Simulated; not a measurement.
## Barriers and T(E) in SiC/TaC

Aim: where the metal's Fermi level sits in the semiconductor's gap in SiC/TaC, and what the stack passes. The semiconductor is SiC zinc blende(111), undoped, with its far face capped by hydrogen, and the metal is TaC rock salt(111), in direct contact. After relaxation the nearest pair at the metal is C–Si at 2.35 Å, at a slant. The common net has a side of 3.097 Å, which strains the semiconductor by +0.0 % and the metal by -2.2 %, against typed lattice constants near PBE's. The first steps treat the bulk crystals alone.

Program: an electronic-structure code. Level of theory: PBE DFT, plane waves, PAW files, in the first sound run; inputs show where later runs differ. Results are calculated unless marked as measured.

### 1. Set-up

Symmetry: F-43m, No. 216, cubic system. The conventional cell has a = 4.380 Å, b = 4.380 Å, c = 4.380 Å, α = 90.00°, β = 90.00°, γ = 90.00°. Nearest to Si lie 4 C at 1.90 Å. C has 4 Si at 1.90 Å nearest. Farther neighbours are not listed.

### 2. Layer spacing of the electrode, electrode SiC zinc blende(111)

The electrode is held to the junction's net and relaxed along the normal; its spacing is used for the ideal lead layers.

Input file input.yaml:

```yaml
crystal:
  lattice:
    - [3.097, 0.0, 0.0]
    - [-1.5485, 2.6820806755, 0.0]
    - [0.0, 0.0, 7.5866014998]
  atoms:
    - { symbol: Si, position: [0.0, 0.0, 0.0] }
    - { symbol: C, position: [0.0, 0.0, 0.25] }
    - { symbol: Si, position: [0.3333333333, 0.6666666667, 0.3333333333] }
    - { symbol: C, position: [0.3333333333, 0.6666666667, 0.5833333333] }
    - { symbol: Si, position: [0.6666666667, 0.3333333333, 0.6666666667] }
    - { symbol: C, position: [0.6666666667, 0.3333333333, 0.9166666667] }
kpoints:
  mp_grid: { grid: [12, 12, 4] }
scf:
  occupations: { method: fermi_dirac, width: 0.1 }
  max_iter: 150
hamiltonian:
  xc: pbe
relax:
  f_tol: 0.01
  max_steps: 40
  cell: { fix: [a, b, angles] }
```

On the command line:

```console
$ dft run input.yaml --threads 4 --pin off --max-ram 12288MiB --backend cpu --events-out ev --progress --plain --runs-dir out
```

Numbers of over 12 decimals in the logs are rounded to 6 here.

The program printed:

```text
Engine: dft, aarch64-unknown-linux-gnu
Pseudopotentials: kind: paw
Pseudopotential: Si, paw, valence charge 4, recommended cutoff 420 eV (normal), Si.paw
Pseudopotential: C, paw, valence charge 4, recommended cutoff 420 eV (normal), C.paw
Functional definition: PBE
  parameter kappa = 0.804
  parameter beta = 0.066725
  exchange = pbe_x(kappa = kappa, mu = beta*pi^2/3)
  correlation = pbe_c(beta = beta)
Crystal: 6 atoms, lattice volume = 63.017 Å³
Basis set: ecut = 420 eV, 1225 PW (Γ), exchange–correlation on 48×48×108 points (8 copies of the dense FFT grid, shifted against one another)
Bands: 18, of which v1, the nominal top of the filled ones, is band 12 counted from 1 (11 counted from 0)
Symmetry: 18 space group operations
Space group: R3m (ITA 160), of the structure as read, at distance tolerance 4.0e-5 Å
k-points: 69 of 576 (time reversal used)
Non-local potential: Si, projectors of the file, l = 0: 2, l = 1: 2, l = 2: 2
Non-local potential: C, projectors of the file, l = 0: 2, l = 1: 2, l = 2: 1
PAW form: soft (Blöchl's): semilocal exchange-correlation on the pseudo side does not see the compensation charge
PAW one-centre angular grid: Si, 110 points (default); XC on 64 Gauss nodes
PAW one-centre angular grid: C, 110 points (default); XC on 64 Gauss nodes
Initial density: superposition of atomic densities (neutral atoms: chi_scale 0, normalization atom), corrected by the library's trained network
Initial wavefunctions: pseudopotential atomic-orbital guess
Functional: x = pbe(κ = 0.804, μ = 0.219515), c = pbe(β = 0.066725)
SCF iter   1: F=—  HF=-2661.480583 eV  |F-HF|=—  |Δ(HF+E_count)|=         —  Δρ=2.38e-3  dr2=3.80e-3  ethr=1.77e-3  ⟨swp⟩=5.7  Hψ=7146  notcnv=0
preconditioner: auto → none  [insulator: Δε(μ)=1.348 eV  Ē_g=11.854 eV  σ=0.100 eV  W_gap=1.00  n_scr=4 (ndim 8)  ℏωp=22.9 eV  f_vac=0.000  D(μ)=0.00/eV (n_scr^D=0)  ε∞_Penn≈4.7]
SCF iter   2: F=—  HF=-2661.480514 eV  |F-HF|=—  |Δ(HF+E_count)|=   6.86e-5  Δρ=5.54e-4  dr2=5.85e-5  ethr=1.58e-5  ⟨swp⟩=2.3  Hψ=2590  notcnv=0
SCF iter   3: F=—  HF=-2661.480679 eV  |F-HF|=—  |Δ(HF+E_count)|=   1.65e-4  Δρ=2.58e-4  dr2=1.20e-5  ethr=2.44e-7  ⟨swp⟩=2.8  Hψ=1980  notcnv=0
iter 4 did not close the SCF: its close was put off for the readings that it lacked (scf_convergence_deferred on its scf_iter line)
SCF iter   4: F=-2661.480725 eV  HF=-2661.480725 eV  |F-HF|=1.88e-7  |Δ(HF+E_count)|=   4.61e-5  Δρ=1.36e-5  dr2=5.17e-8  ethr=5.01e-8  ⟨swp⟩=2.0  Hψ=1946  notcnv=0
iter 5 did not close the SCF: its close was put off for the readings that it lacked (scf_convergence_deferred on its scf_iter line)
SCF iter   5: F=-2661.480725 eV  HF=-2661.480725 eV  |F-HF|=7.41e-10  |Δ(HF+E_count)|=   2.12e-7  Δρ=1.49e-6  dr2=9.24e-10  ethr=2.16e-10  ⟨swp⟩=2.0  Hψ=1968  notcnv=0
SCF iter   6: F=-2661.480725 eV  HF=-2661.480725 eV  |F-HF|=3.09e-11  |Δ(HF+E_count)|=  8.72e-10  Δρ=2.40e-7  dr2=2.16e-11  ethr=3.85e-12  ⟨swp⟩=1.4  Hψ=3467  notcnv=0
SCF 1 converged in 6 iterations: F = -2661.480725 eV  dr2 = 2.16e-11
  greatest PAW one-centre occupation: 0.643 electrons in one spin orbital (limit 2), on the C atom at site 5 (counted from 0), in its partial waves of l = 0
relax step   1: F+E_penalty+E_count = -2661.48072521 eV  Δ(F+E_penalty+E_count) = +0.000e0 eV  max|allowed force component| = 6.019e-4 eV/Å  Δτ_max = 0.0000 Å  P = -0.028 GPa  Ω = 63.017 Å³  fix = [a, b, alpha, beta, gamma]  reactions: a -0.015, b -0.015 GPa  (6 SCF iters, dr2 threshold 1.00e-7 eV, accepted)
Crystal: 6 atoms, lattice volume = 63.013 Å³
Initial density: handed on by an earlier stage of this run
Initial wavefunctions: those handed on with the density
iter 1 solved again at ethr=1.37e-9 eV; its pass at ethr=3.10e-3 eV (dr2=3.29e-7 eV) is discarded
SCF iter   1: F=—  HF=-2661.480711 eV  |F-HF|=—  |Δ(HF+E_count)|=         —  Δρ=2.20e-5  dr2=3.34e-7  ethr=1.37e-9  ⟨swp⟩=2.7  Hψ=6870  notcnv=0
preconditioner: auto → none  [insulator: Δε(μ)=1.373 eV  Ē_g=11.864 eV  σ=0.100 eV  W_gap=1.00  n_scr=4 (ndim 8)  ℏωp=22.9 eV  f_vac=0.000  D(μ)=0.00/eV (n_scr^D=0)  ε∞_Penn≈4.7]
SCF iter   2: F=—  HF=-2661.480735 eV  |F-HF|=—  |Δ(HF+E_count)|=   2.39e-5  Δρ=5.92e-6  dr2=1.72e-8  ethr=1.37e-9  ⟨swp⟩=2.0  Hψ=2070  notcnv=0
iter 3 did not close the SCF: its close was put off for the readings that it lacked (scf_convergence_deferred on its scf_iter line)
SCF iter   3: F=-2661.480735 eV  HF=-2661.480735 eV  |F-HF|=8.64e-11  |Δ(HF+E_count)|=   4.45e-9  Δρ=1.91e-6  dr2=1.30e-9  ethr=7.19e-11  ⟨swp⟩=2.1  Hψ=2054  notcnv=0
iter 4 did not close the SCF: its close was put off for the readings that it lacked (scf_convergence_deferred on its scf_iter line)
SCF iter   4: F=-2661.480735 eV  HF=-2661.480735 eV  |F-HF|=1.64e-11  |Δ(HF+E_count)|=  2.50e-11  Δρ=3.09e-7  dr2=2.37e-11  ethr=5.40e-12  ⟨swp⟩=2.0  Hψ=2072  notcnv=0
iter 5 did not close the SCF: its close was put off for the readings that it lacked (scf_convergence_deferred on its scf_iter line)
SCF iter   5: F=-2661.480735 eV  HF=-2661.480735 eV  |F-HF|=9.09e-13  |Δ(HF+E_count)|=  1.86e-11  Δρ=2.91e-8  dr2=3.26e-13  ethr=1.00e-12  ⟨swp⟩=1.0  Hψ=1242  notcnv=0
iter 6 did not close the SCF: its close was put off for the readings that it lacked (scf_convergence_deferred on its scf_iter line)
SCF iter   6: F=-2661.480735 eV  HF=-2661.480735 eV  |F-HF|=4.55e-13  |Δ(HF+E_count)|=  4.55e-13  Δρ=5.73e-9  dr2=1.10e-14  ethr=1.00e-12  ⟨swp⟩=1.0  Hψ=1242  notcnv=0
SCF iter   7: F=-2661.480735 eV  HF=-2661.480735 eV  |F-HF|=0.00e0  |Δ(HF+E_count)|=  1.36e-12  Δρ=1.24e-9  dr2=7.56e-16  ethr=1.00e-12  ⟨swp⟩=1.0  Hψ=2760  notcnv=0
SCF 2 converged in 7 iterations: F = -2661.480735 eV  dr2 = 7.56e-16
relax step   2: F+E_penalty+E_count = -2661.48073472 eV  Δ(F+E_penalty+E_count) = -9.504e-6 eV  max|allowed force component| = 1.022e-3 eV/Å  Δτ_max = 0.0000 Å  P = -0.011 GPa  Ω = 63.013 Å³  energy of the carried Pulay correction = +8.637e-6 eV  fix = [a, b, alpha, beta, gamma]  reactions: a -0.010, b -0.010 GPa  (7 SCF iters, dr2 threshold 7.10e-9 eV, accepted)
Initial wavefunctions: pseudopotential atomic-orbital guess (no wavefunctions were taken with the density)
iter 1 solved again at ethr=7.88e-8 eV; its pass at ethr=3.10e-3 eV (dr2=1.89e-5 eV) is discarded
SCF iter   1: F=—  HF=-2661.480711 eV  |F-HF|=—  |Δ(HF+E_count)|=         —  Δρ=4.10e-6  dr2=4.73e-9  ethr=7.88e-8  ⟨swp⟩=3.0  Hψ=10492  notcnv=0
eigensolver tolerance schedule: the retry pair's looser diagonalisation over-reported the residual by 3996.91 of it (diagonalisation noise at 0.11 of the residual, at the tolerance the schedule requests for it); recorded, not acted on — ethr = c·dr2/N_el stays at c = 1.0e-1
SCF iter   2: F=—  HF=-2661.480735 eV  |F-HF|=—  |Δ(HF+E_count)|=   2.40e-5  Δρ=2.24e-6  dr2=1.79e-9  ethr=1.97e-11  ⟨swp⟩=3.0  Hψ=2815  notcnv=0
SCF iter   3: F=—  HF=-2661.480735 eV  |F-HF|=—  |Δ(HF+E_count)|=  2.13e-10  Δρ=1.44e-6  dr2=6.54e-10  ethr=7.44e-12  ⟨swp⟩=1.0  Hψ=1242  notcnv=0
SCF iter   4: F=—  HF=-2661.480735 eV  |F-HF|=—  |Δ(HF+E_count)|=  4.27e-11  Δρ=9.20e-7  dr2=2.44e-10  ethr=2.73e-12  ⟨swp⟩=1.0  Hψ=1242  notcnv=0
SCF iter   5: F=—  HF=-2661.480735 eV  |F-HF|=—  |Δ(HF+E_count)|=  1.82e-12  Δρ=7.00e-7  dr2=1.37e-10  ethr=1.02e-12  ⟨swp⟩=1.0  Hψ=1242  notcnv=0
SCF iter   6: F=—  HF=-2661.480735 eV  |F-HF|=—  |Δ(HF+E_count)|=  9.09e-13  Δρ=5.39e-7  dr2=8.16e-11  ethr=1.00e-12  ⟨swp⟩=1.0  Hψ=1242  notcnv=0
iter 7 did not close the SCF: its close was put off for the readings that it lacked (scf_convergence_deferred on its scf_iter line)
SCF iter   7: F=-2661.480735 eV  HF=-2661.480735 eV  |F-HF|=1.82e-12  |Δ(HF+E_count)|=  9.09e-13  Δρ=2.86e-7  dr2=2.31e-11  ethr=1.00e-12  ⟨swp⟩=1.0  Hψ=1242  notcnv=0
iter 8 did not close the SCF: its close was put off for the readings that it lacked (scf_convergence_deferred on its scf_iter line)
SCF iter   8: F=-2661.480735 eV  HF=-2661.480735 eV  |F-HF|=4.55e-13  |Δ(HF+E_count)|=  9.09e-13  Δρ=1.04e-7  dr2=3.04e-12  ethr=1.00e-12  ⟨swp⟩=1.0  Hψ=1242  notcnv=0
iter 9 did not close the SCF: its close was put off for the readings that it lacked (scf_convergence_deferred on its scf_iter line)
SCF iter   9: F=-2661.480735 eV  HF=-2661.480735 eV  |F-HF|=4.55e-13  |Δ(HF+E_count)|=  9.09e-13  Δρ=3.64e-8  dr2=3.63e-13  ethr=1.00e-12  ⟨swp⟩=1.0  Hψ=1242  notcnv=0
iter 10 did not close the SCF: its close was put off for the readings that it lacked (scf_convergence_deferred on its scf_iter line)
SCF iter  10: F=-2661.480735 eV  HF=-2661.480735 eV  |F-HF|=1.36e-12  |Δ(HF+E_count)|=  4.55e-13  Δρ=3.81e-10  dr2=8.67e-17  ethr=1.00e-12  ⟨swp⟩=1.0  Hψ=1242  notcnv=0
SCF iter  11: F=-2661.480735 eV  HF=-2661.480735 eV  |F-HF|=9.09e-13  |Δ(HF+E_count)|=  9.09e-13  Δρ=4.02e-10  dr2=8.26e-17  ethr=1.00e-12  ⟨swp⟩=1.0  Hψ=2766  notcnv=0
SCF 3 converged in 11 iterations: F = -2661.480735 eV  dr2 = 8.26e-17
relax step   3: F+E_penalty+E_count = -2661.48073472 eV  Δ(F+E_penalty+E_count) = +2.274e-12 eV  max|allowed force component| = 1.022e-3 eV/Å  Δτ_max = 0.0000 Å  P = -0.012 GPa  Ω = 63.013 Å³  fix = [a, b, alpha, beta, gamma]  reactions: a -0.011, b -0.011 GPa  stress off target by 1.37e-2 GPa on what of the cell is left free  SCF on the basis re-selected at this cell (its energy is not comparable with the rows above)  (11 SCF iters)
basis re-selected at this cell: Δ(F+E_penalty+E_count) = +2.274e-12 eV, ΔP = -0.000 GPa vs the last step (what re-selecting the basis moved, of the pressure what is left beyond the Pulay correction that the steps carried, after the strain that the cell walked since its last selection, with what the two solves' SCF thresholds leave and, on support functions, any second-order correction that the steps lacked; it is no  [...]
SCF converged after 11 iterations
Free energy (F): -2661.480735 eV
Harris-Foulkes:  -2661.480735 eV  (|F-HF|=9.09e-13)
Internal energy: -2661.480680 eV  (E = F + TS)
E sigma→0 (E₀):  -2661.480708 eV
Entropy (-TS):   -0.000054 eV (-0.009 meV/atom)
Fermi energy:    10.071551 eV
--- Per-component energies (eV) ---
  E_band       = 82.509951
  E_kinetic    = 404.742827
  E_local      = -315.956988  (includes V_loc(G=0)·N_el)
  E_nonlocal   = 154.990211
  E_hartree    = 96.611039
  E_xc         = -315.708293
  E_vxc        = -327.066085  (∫ρ·V_xc dr)
  E_paw        = -1836.062422  (= ΣΔE_a)
  E_vpaw       = -27.422126  (= ΣTr[D̂ρ^β])
  E_aug_tail   = 0.000034  (compensation charges beyond the density's cutoff)
  E_ewald      = -850.097088
  E_smearing   = -0.000054  (= −TS)
  E_closure    = 0.000000  (closes the sum)
  Σ components = -2661.480735   (vs F -2661.480735, Δ=0.00e0)
--- Forces (eV/Å), atoms counted from 1 ---
  atom   1  Si    -0.00000000     0.00000000     0.00102225
  atom   2  C      0.00000000    -0.00000000    -0.00102214
  atom   3  Si    -0.00000000     0.00000000     0.00102225
  atom   4  C      0.00000000    -0.00000000    -0.00102214
  atom   5  Si    -0.00000000     0.00000000     0.00102225
  atom   6  C      0.00000000    -0.00000000    -0.00102214
  max |Σ_I F_I| component: 3.54e-7 eV/Å
--- Stress (GPa, compression-positive) ---
       -0.010601       0.000000      -0.000000
        0.000000      -0.010601      -0.000000
       -0.000000      -0.000000      -0.013740
  P = ⅓ Tr σ = -0.0116 GPa (-0.116 kbar)
--- Relaxed structure (2 steps of the walk, 2 accepted, 1 SCFs on fresh bases) ---
  F+E_penalty+E_count = -2661.48073472 eV   max|allowed force component| = 1.022e-3 eV/Å   (the final SCF, on the basis selected at the relaxed cell)
  cell:  # Å, volume = 63.0125 Å³
    - [3.097000, 0, 0]
    - [-1.548500, 2.682081, 0]
    - [0, 0, 7.586017]
  atoms:
    - { symbol: Si, position: [0, 0, -3.873759538431512e-6] }
    - { symbol: C, position: [0, 0, 0.250004] }
    - { symbol: Si, position: [0.333333, 0.666667, 0.333329] }
    - { symbol: C, position: [0.333333, 0.666667, 0.583337] }
    - { symbol: Si, position: [0.666667, 0.333333, 0.666663] }
    - { symbol: C, position: [0.666667, 0.333333, 0.916671] }
```

The job ended after 5.7 s (4 threads of Arm Neoverse V2, shared host; peak memory 0.42 GiB).

Little changed from the start: no atom moved by 0.005 Å and no cell edge by 0.1 %.

Numbers from this step:

| Quantity | Value |
| --- | --- |
| free energy | -2661.4807 eV |
| Fermi energy | 10.07 eV |
| pressure | -0.01165 GPa |

### 3. Layer spacing of the electrode, electrode TaC rock salt(111)

System of this step: TaC. The structure is trigonal, space group R-3m (No. 166). Conventional cell: a = 3.097 Å, b = 3.097 Å, c = 7.881 Å, α = 90.00°, β = 90.00°, γ = 120.00°. Nearest to Ta lie 6 C at 2.22 Å. Nearest to C lie 6 Ta at 2.22 Å. Farther neighbours are not listed.

The electrode is held to the junction's net and relaxed along the normal; its spacing is used for the ideal lead layers.

input.yaml, the sections that differ from step 2:

```yaml
crystal:
  lattice:
    - [3.097, 0.0, 0.0]
    - [-1.5485, 2.6820806755, 0.0]
    - [0.0, 0.0, 7.8810501371]
  atoms:
    - { symbol: Ta, position: [0.0, 0.0, 0.0] }
    - { symbol: C, position: [0.3333333333, 0.6666666667, 0.1666666667] }
    - { symbol: Ta, position: [0.6666666667, 0.3333333333, 0.3333333333] }
    - { symbol: C, position: [0.0, 0.0, 0.5] }
    - { symbol: Ta, position: [0.3333333333, 0.6666666667, 0.6666666667] }
    - { symbol: C, position: [0.6666666667, 0.3333333333, 0.8333333333] }
# kpoints, scf, hamiltonian, relax: as in step 2
```

The program printed:

```text
[...]
Crystal: 6 atoms, lattice volume = 65.463 Å³
Basis set: ecut = 420 eV, 1263 PW (Γ), exchange–correlation on 48×48×108 points (8 copies of the dense FFT grid, shifted against one another)
Bands: 32, of which v1, the nominal top of the filled ones, is band 26 counted from 1 (25 counted from 0)
Symmetry: 36 space group operations
[...]
k-points: 69 of 576
[...]
SCF iter   1: F=—  HF=-30553.066335 eV  |F-HF|=—  |Δ(HF+E_count)|=         —  Δρ=1.98e-3  dr2=1.59e-3  ethr=1.77e-3  ⟨swp⟩=5.3  Hψ=8981  notcnv=0
[...]
SCF iter   6: F=-30553.066419 eV  HF=-30553.066419 eV  |F-HF|=5.35e-10  |Δ(HF+E_count)|=   1.78e-9  Δρ=2.36e-6  dr2=2.33e-9  ethr=1.96e-10  ⟨swp⟩=2.9  Hψ=7544  notcnv=0
SCF 1 converged in 6 iterations: F = -30553.066419 eV  dr2 = 2.33e-9
[...]
relax step   1: F+E_penalty+E_count = -30553.06641936 eV  Δ(F+E_penalty+E_count) = +0.000e0 eV  max|allowed force component| = 5.096e-27 eV/Å  Δτ_max = 0.0000 Å  P = +9.322 GPa  Ω = 65.463 Å³  fix = [a, b, alpha, beta, gamma]  reactions: a +14.243, b +14.243 GPa  (6 SCF iters, dr2 threshold 1.00e-7 eV, accepted)
Crystal: 6 atoms, lattice volume = 65.354 Å³
[...]
SCF iter   4: F=-30553.066641 eV  HF=-30553.066641 eV  |F-HF|=9.86e-10  |Δ(HF+E_count)|=   2.00e-7  Δρ=5.19e-6  dr2=1.36e-8  ethr=1.18e-9  ⟨swp⟩=4.0  Hψ=6996  notcnv=0
SCF 2 converged in 4 iterations: F = -30553.066641 eV  dr2 = 1.36e-8
relax step   2: F+E_penalty+E_count = -30553.06664083 eV  Δ(F+E_penalty+E_count) = -2.215e-4 eV  max|allowed force component| = 6.366e-27 eV/Å  Δτ_max = 0.0000 Å  P = +9.923 GPa  Ω = 65.354 Å³  energy of the carried Pulay correction = +2.106e-4 eV  fix = [a, b, alpha, beta, gamma]  reactions: a +14.639, b +14.639 GPa  (4 SCF iters, dr2 threshold 6.00e-7 eV, accepted)
Crystal: 6 atoms, lattice volume = 65.407 Å³
[...]
SCF iter   3: F=-30553.066619 eV  HF=-30553.066619 eV  |F-HF|=7.07e-8  |Δ(HF+E_count)|=   3.88e-7  Δρ=1.77e-5  dr2=1.67e-7  ethr=1.18e-9  ⟨swp⟩=4.3  Hψ=7017  notcnv=0
SCF 3 converged in 3 iterations: F = -30553.066619 eV  dr2 = 1.67e-7
relax step   3: F+E_penalty+E_count = -30553.06661938 eV  Δ(F+E_penalty+E_count) = +2.145e-5 eV  max|allowed force component| = 1.312e-26 eV/Å  Δτ_max = 0.0000 Å  P = +9.631 GPa  Ω = 65.407 Å³  energy of the carried Pulay correction = +1.085e-4 eV  fix = [a, b, alpha, beta, gamma]  reactions: a +14.447, b +14.447 GPa  (3 SCF iters, dr2 threshold 6.00e-7 eV, accepted)
[...]
SCF iter   4: F=-30553.066508 eV  HF=-30553.066508 eV  |F-HF|=3.64e-12  |Δ(HF+E_count)|=  1.24e-10  Δρ=2.33e-7  dr2=2.61e-11  ethr=1.00e-12  ⟨swp⟩=4.8  Hψ=7616  notcnv=0
SCF 4 converged in 4 iterations: F = -30553.066508 eV  dr2 = 2.61e-11
relax step   4: F+E_penalty+E_count = -30553.06650755 eV  Δ(F+E_penalty+E_count) = +1.118e-4 eV  max|allowed force component| = 1.026e-27 eV/Å  Δτ_max = 0.0000 Å  P = +9.629 GPa  Ω = 65.407 Å³  fix = [a, b, alpha, beta, gamma]  reactions: a +14.445, b +14.445 GPa  stress off target by 5.01e-3 GPa on what of the cell is left free  SCF on the basis re-selected at this cell (its energy is not comparable with the rows above)  (4 SCF iters)
[...]
SCF converged after 4 iterations
Free energy (F): -30553.066508 eV
[...]
Internal energy: -30553.006641 eV  (E = F + TS)
E sigma→0 (E₀):  -30553.036574 eV
Entropy (-TS):   -0.059866 eV (-9.978 meV/atom)
Fermi energy:    20.313219 eV
[...]
--- Stress (GPa, compression-positive) ---
       14.445397      -0.000000       0.000000
        0.000000      14.445397      -0.000000
        0.000000      -0.000000      -0.005007
  P = ⅓ Tr σ = 9.6286 GPa (96.286 kbar)
--- Relaxed structure (3 steps of the walk, 3 accepted, 1 SCFs on fresh bases) ---
[...]
cell:  # Å, volume = 65.4070 Å³
    - [3.097000, 0, 0]
    - [-1.548500, 2.682081, 0]
    - [0, 0, 7.874284]
  atoms:
    - { symbol: Ta, position: [0, 0, 0] }
    - { symbol: C, position: [0.333333, 0.666667, 0.166667] }
    - { symbol: Ta, position: [0.666667, 0.333333, 0.333333] }
    - { symbol: C, position: [0, 0, 0.5] }
    - { symbol: Ta, position: [0.333333, 0.666667, 0.666667] }
    - { symbol: C, position: [0.666667, 0.333333, 0.833333] }
```

The job ended after 5.3 s (4 threads; peak memory 0.44 GiB).

Little changed from the start: no atom moved by 0.005 Å and no cell edge by 0.1 %.

This step gave:

```yaml
free_energy: -30553.0665 eV
fermi_energy: 20.31 eV
pressure: 9.629 GPa
```

[end of part 1 of 5]

[Logs are printed without paths, hosts, clocks, repeated set-up lines and the standing remarks that a program may print on its own settings, such as how far it seeks lower states.]

[Hosts, paths, dates, database ids (printed as entryN), source tags and the programs' standing remarks are cut or masked in the printed files.]
